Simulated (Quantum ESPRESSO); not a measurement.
# 2H-WSeTe, 2 layers, AA' stacking: a series in the field along the normal, part 2 of 4

Wanted: a table for 2H-WSeTe, 2 layers, AA' stacking against the field along the normal, and what can be fitted to it.

Quantum ESPRESSO 7.5; plane-wave DFT, PBE, GBRV ultrasoft pseudopotentials.

So far. Step 2 (Relaxing cell and ions of the reference):  The last row is no step: it is a fresh SCF in the final cell with a new plane-wave basis, +2 meV from the row before.

## Step 3: Self-consistent run, 0 V/Å

The self-consistent run of this member.

Level of this step: plane-wave DFT, PBE, GBRV ultrasoft pseudopotentials (Quantum ESPRESSO 7.5).

m0.scf.in reads:

```
&control
  prefix = 'm0.scf'
  outdir = './out'
  pseudo_dir = './pseudo'
  calculation = 'scf'
  tprnfor = .true.
  tefield = .true.
  dipfield = .true.
/
&system
  ibrav = 0
  nat = 6
  ntyp = 3
  ecutwfc = 40
  ecutrho = 200
  occupations = 'smearing'
  smearing = 'fd'
  degauss = 0.002
  edir = 3
  emaxpos = 0.97
  eopreg = 0.04
  eamp = 0.0
  nbnd = 32
/
&electrons
  conv_thr = 1e-09
  mixing_beta = 0.4
  electron_maxstep = 120
  mixing_mode = 'plain'
/
ATOMIC_SPECIES
  Te  127.6000  te_pbe_v1.uspp.F.UPF
  W   183.8400  w_pbe_v1.2.uspp.F.UPF
  Se  78.9710  se_pbe_v1.uspp.F.UPF
CELL_PARAMETERS angstrom
  3.39999782100000 0.00000000000000 0.00000000000000
  -1.69999891000000 2.94448448600000 0.00000000000000
  0.00000000000000 0.00000000000000 27.91509351200000
ATOMIC_POSITIONS crystal
  Te  0.333333333300 0.666666666700 0.317161863600
  W   0.000000000000 0.000000000000 0.384886770300
  Se  0.333333333300 0.666666666700 0.443276819800
  Te  0.000000000000 0.000000000000 0.556653108100
  W   0.333333333300 0.666666666700 0.624446825700
  Se  0.000000000000 0.000000000000 0.682828373800
K_POINTS automatic
  12 12 1 0 0 0
```

On the command line:

```bash
OMP_NUM_THREADS=1 mpirun -n 4 pw.x -nk 4 -in m0.scf.in > m0.scf.out
```

What it wrote:

```text
[banner, memory and clock lines left out]
Program PWSCF v.7.5 starts
[citation notice left out]

[...]
bravais-lattice index     =            0
     lattice parameter (alat)  =       6.4251  a.u.
     unit-cell volume          =    1885.9214 (a.u.)^3
     number of atoms/cell      =            6
     number of atomic types    =            3
     number of electrons       =        52.00
     number of Kohn-Sham states=           32
     kinetic-energy cutoff     =      40.0000  Ry
     charge density cutoff     =     200.0000  Ry
     scf convergence threshold =      1.0E-09
     mixing beta               =       0.4000
     number of iterations used =            8  plain     mixing
     Exchange-correlation= SLA  PW   PBE  PBE
                           (   1   4   3   4   0   0   0)

[...]
PseudoPot. # 1 for Te read from file:
     ./pseudo/te_pbe_v1.uspp.F.UPF
     Pseudo is Ultrasoft + core correction, Zval =  6.0
     Generated by new atomic code, or converted to UPF format
     Using radial grid of  891 points,  5 beta functions with:
                l(1) =   0
                l(2) =   0
                l(3) =   1
                l(4) =   1
                l(5) =   2
     Q(r) pseudized with  6 coefficients,  rinner =    1.800   1.800   1.800
                                                       1.800   1.800

     PseudoPot. # 2 for W  read from file:
     ./pseudo/w_pbe_v1.2.uspp.F.UPF
     Pseudo is Ultrasoft + core correction, Zval = 14.0
     Generated by new atomic code, or converted to UPF format
     Using radial grid of  923 points,  8 beta functions with:
                l(1) =   0
                l(2) =   0
                l(3) =   0
                l(4) =   1
                l(5) =   1
                l(6) =   2
                l(7) =   2
                l(8) =   3
     Q(r) pseudized with  6 coefficients,  rinner =    1.350   1.350   1.350
                                                       1.350   1.350   1.350
                                                       1.350

     PseudoPot. # 3 for Se read from file:
     ./pseudo/se_pbe_v1.uspp.F.UPF
     Pseudo is Ultrasoft + core correction, Zval =  6.0
     Generated by new atomic code, or converted to UPF format
     Using radial grid of  877 points,  6 beta functions with:
                l(1) =   0
                l(2) =   0
                l(3) =   1
                l(4) =   1
                l(5) =   2
                l(6) =   2
     Q(r) pseudized with  8 coefficients,  rinner =    1.300   1.300   1.300
                                                       1.300   1.300

     atomic species   valence    mass     pseudopotential
     Te                6.00   127.60000     Te( 1.00)
     W                14.00   183.84000     W ( 1.00)
     Se                6.00    78.97100     Se( 1.00)

     No symmetry found

[...]
number of k points=    74  Fermi-Dirac smearing, width (Ry)=  0.0020
[...]
Dense  grid:    90063 G-vectors     FFT dimensions: (  30,  30, 240)

     Smooth grid:    64347 G-vectors     FFT dimensions: (  25,  25, 216)

     Initial potential from superposition of free atoms

     starting charge      51.7987, renormalised to      52.0000

     negative rho (up, down):  1.250E-01 0.000E+00

     Adding external electric field

     Computed dipole along edir(3) :
        Dipole                0.0219 Ry au,          0.0557 Debye
        Dipole field          0.0001 Ry au,

        Potential amp.       -0.0148 Ry
        Total length         50.6418 bohr

     Starting wfcs are   42 randomized atomic wfcs

     per-process dynamical memory:   152.1 Mb

     Self-consistent Calculation

     iteration #  1     ecut=    40.00 Ry     beta= 0.40
     Davidson diagonalization with overlap
     ethr =  1.00E-02,  avg # of iterations =  2.0

     Threshold (ethr) on eigenvalues was too large:
     Diagonalizing with lowered threshold

     Davidson diagonalization with overlap
     ethr =  6.04E-04,  avg # of iterations =  1.0

     negative rho (up, down):  1.275E-01 0.000E+00

     Adding external electric field

     Computed dipole along edir(3) :
        Dipole               -1.0689 Ry au,         -2.7168 Debye
        Dipole field         -0.0071 Ry au,

        Potential amp.        0.7213 Ry
        Total length         50.6418 bohr

     total energy              =    -458.46626748 Ry
     estimated scf accuracy    <       0.33538760 Ry

     iteration #  2     ecut=    40.00 Ry     beta= 0.40
[...]
negative rho (up, down):  1.271E-01 0.000E+00

[...]
Dipole                0.0345 Ry au,          0.0876 Debye
[...]
total energy              =    -456.36270979 Ry
     estimated scf accuracy    <     148.95238346 Ry

     iteration #  3     ecut=    40.00 Ry     beta= 0.40
[...]
negative rho (up, down):  1.274E-01 0.000E+00

[...]
Dipole                0.1501 Ry au,          0.3814 Debye
[...]
total energy              =    -458.53208218 Ry
     estimated scf accuracy    <       0.46026102 Ry

     iteration #  4     ecut=    40.00 Ry     beta= 0.40
[...]
negative rho (up, down):  1.289E-01 0.000E+00

[...]
Dipole                0.0817 Ry au,          0.2077 Debye
[...]
total energy              =    -458.58521332 Ry
     estimated scf accuracy    <       0.08692612 Ry

     iteration #  5     ecut=    40.00 Ry     beta= 0.40
[...]
negative rho (up, down):  1.298E-01 0.000E+00

[...]
Dipole                0.0984 Ry au,          0.2502 Debye
[...]
total energy              =    -458.58525019 Ry
     estimated scf accuracy    <       0.10714866 Ry

     iteration #  6     ecut=    40.00 Ry     beta= 0.40
[...]
negative rho (up, down):  1.302E-01 0.000E+00

[...]
Dipole                0.1115 Ry au,          0.2835 Debye
[...]
total energy              =    -458.58966823 Ry
     estimated scf accuracy    <       0.04782972 Ry

[...]
iteration # 17     ecut=    40.00 Ry     beta= 0.40
[...]
negative rho (up, down):  1.314E-01 0.000E+00

[...]
Dipole               -0.1407 Ry au,         -0.3576 Debye
[...]
total energy              =    -458.58688641 Ry
     estimated scf accuracy    <       0.00000002 Ry

     iteration # 18     ecut=    40.00 Ry     beta= 0.40
[...]
negative rho (up, down):  1.314E-01 0.000E+00

[...]
Dipole               -0.1406 Ry au,         -0.3573 Debye
[...]
total energy              =    -458.58688641 Ry
     estimated scf accuracy    <       0.00000002 Ry

     iteration # 19     ecut=    40.00 Ry     beta= 0.40
[...]
negative rho (up, down):  1.314E-01 0.000E+00

[...]
Dipole               -0.1406 Ry au,         -0.3573 Debye
[...]
total energy              =    -458.58688641 Ry
     estimated scf accuracy    <          6.3E-09 Ry

     iteration # 20     ecut=    40.00 Ry     beta= 0.40
[...]
negative rho (up, down):  1.314E-01 0.000E+00

[...]
Dipole               -0.1407 Ry au,         -0.3575 Debye
[...]
End of self-consistent calculation

          k = 0.0000 0.0000 0.0000 (  8111 PWs)   bands (ev):

   -71.6553 -71.0410 -35.8904 -35.7829 -35.7829 -35.2730 -35.1679 -35.1679
   -11.8565 -11.1694 -10.3825  -9.7271  -3.8268  -2.9049  -0.3660   0.1448
     0.1448   0.7811   0.7811   0.8191   1.5370   1.5370   2.1630   2.1630
     2.3407   2.8644   5.1885   5.1885   5.8585   5.8585   5.9742   5.9742

          k = 0.0000 0.0962 0.0000 (  8117 PWs)   bands (ev):

   -71.6549 -71.0406 -35.8885 -35.7938 -35.7853 -35.2712 -35.1788 -35.1704
   -11.7668 -11.0789 -10.3040  -9.6523  -3.7016  -2.7834  -0.5118  -0.0312
     0.2000   0.4407   0.8385   0.8511   1.3698   1.4117   1.9145   2.0363
     2.4231   2.7732   5.0006   5.2227   5.3899   5.5844   5.8900   5.9040

[...]
the Fermi energy is     3.2974 ev

!    total energy              =    -458.58688641 Ry
     estimated scf accuracy    <          3.5E-10 Ry
     smearing contrib. (-TS)   =      -0.00000000 Ry
     internal energy E=F+TS    =    -458.58688641 Ry

     The total energy is F=E-TS. E is the sum of the following terms:
     one-electron contribution =   -2720.72985360 Ry
     hartree contribution      =    1365.82387182 Ry
     xc contribution           =    -170.94352644 Ry
     ewald contribution        =    1067.26248998 Ry
     electric field correction =       0.00013184 Ry

     convergence has been achieved in  20 iterations

     negative rho (up, down):  1.314E-01 0.000E+00

     Forces acting on atoms (cartesian axes, Ry/au):

     atom    1 type  1   force =    -0.00000001    0.00000001   -0.00555071
     atom    2 type  2   force =     0.00000001    0.00000004   -0.00268487
     atom    3 type  3   force =     0.00000003   -0.00000004    0.00053375
     atom    4 type  1   force =     0.00000000   -0.00000001    0.00050125
     atom    5 type  2   force =     0.00000000    0.00000004    0.00205613
     atom    6 type  3   force =    -0.00000004   -0.00000004    0.00514444

     Total force =     0.008322     Total SCF correction =     0.000101

[...]
```

Run time: 3.7 min. Hardware: 4 MPI ranks of Arm Neoverse V1, shared host; peak memory 1.3 GiB.

Numbers from this step:

| Quantity | Value |
| --- | --- |
| free energy | -6239.3924 eV |
| Fermi energy | 3.297 eV |
| dipole along the normal | -0.07443 e·Å |
| valence top, on the run's zero | 2.903 eV |
| conduction bottom, on the run's zero | 3.731 eV |
| gap by band count | 0.8278 eV |

## Step 4: Potential by pp.x, 0 V/Å

plot_num = 11 writes the bare and Hartree potential, from which vacuum levels or, in a crystal, the mean potential are read.

m0.pot.in reads:

```
&inputpp
  prefix = 'm0.scf'
  outdir = './out'
  filplot = 'm0.pot.dat'
  plot_num = 11
/
```

On the command line:

```bash
OMP_NUM_THREADS=1 mpirun -n 4 pp.x -in m0.pot.in > m0.pot.out
```

What it wrote:

```text
[banner, memory and clock lines left out]
Program POST-PROC v.7.5 starts

          URL

     ./out/m0.scf.save/

     IMPORTANT: XC functional enforced from input :
     Exchange-correlation= PBE
                           (   1   4   3   4   0   0   0)
     Any further DFT definition will be discarded
     Please, verify this is what you really want

     negative rho (up, down):  1.314E-01 0.000E+00

     Adding external electric field

     Computed dipole along edir(3) :
        Dipole               -0.1407 Ry au,         -0.3575 Debye
        Dipole field         -0.0009 Ry au,

        Potential amp.        0.0949 Ry
        Total length         50.6418 bohr

     Calling punch_plot, plot_num =  11

     Adding external electric field

     Computed dipole along edir(3) :
        Dipole               -0.1407 Ry au,         -0.3575 Debye
        Dipole field         -0.0009 Ry au,

        Potential amp.        0.0949 Ry
        Total length         50.6418 bohr

     Writing data to file  m0.pot.dat
     Message from routine chdens:
     namelist plot not found or invalid, exiting
```

Run time: 1.4 s. Hardware: 4 MPI ranks; peak memory 0.18 GiB; 5.2 s of CPU time.

Numbers from this step:

| Property | Result |
| --- | --- |
| slope of the potential above | 6.14e-5 eV/Å |
| upper vacuum line continued to the top atoms, over the valence top | 5.276 eV |
| slope of the potential below | -8.22e-5 eV/Å |
| lower vacuum line continued to the bottom atoms, over the valence top | 3.931 eV |
| vacuum level at the upper face over the valence top of the mesh | 5.277 eV |
| vacuum level at the lower face over the valence top of the mesh | 3.931 eV |

The potential energy, planar mean oscillates, so the rows of the table below give means over windows of 1 Å about each position, cut where the curve ends. Its maxima inside the range that stand out by 2 % of the span (Å: eV): 8.8: 22.5, 11.6: -6.06, 13.8: 3.43, 15.6: 22.9, 18.3: -5.38, 26.9: 5.28. Its minima: 7.9: -0.334, 10.7: -10.8, 12.3: -15.6, 14.7: 0.391, 17.4: -10.2, 19.1: -15.0.

Electrostatic potential energy of an electron, with the sawtooth; zero at the highest filled level of the SCF mesh. Table of potential energy, planar mean by z; means over each step:

```csv
z (Å),"potential energy, planar mean (eV)"
0,4.03
1,3.93
2,3.93
3,3.93
4,3.93
5,3.93
6,3.90
7,3.38
8,3.81
9,16.8
10,-5.30
11,-9.32
12,-11.0
13,-4.55
14,2.77
15,10.2
16,10.9
17,-7.64
18,-7.44
19,-12.0
20,0.903
21,5.05
22,5.26
23,5.28
24,5.28
25,5.28
26,5.28
27,5.17
```

[end of part 2 of 4]

[Logs are printed without paths, hosts, clocks, repeated set-up lines and the standing remarks that a program may print on its own settings, such as how far it seeks lower states.]

[Hosts, paths, dates, database ids (printed as entryN), source tags and the programs' standing remarks are cut or masked in the printed files.]

[Maps of the electrostatic potential energy from the unnamed code leave out the sawtooth potential of an applied field or a dipole correction, so their vacuum need not be flat; planar profiles and work functions include it.]
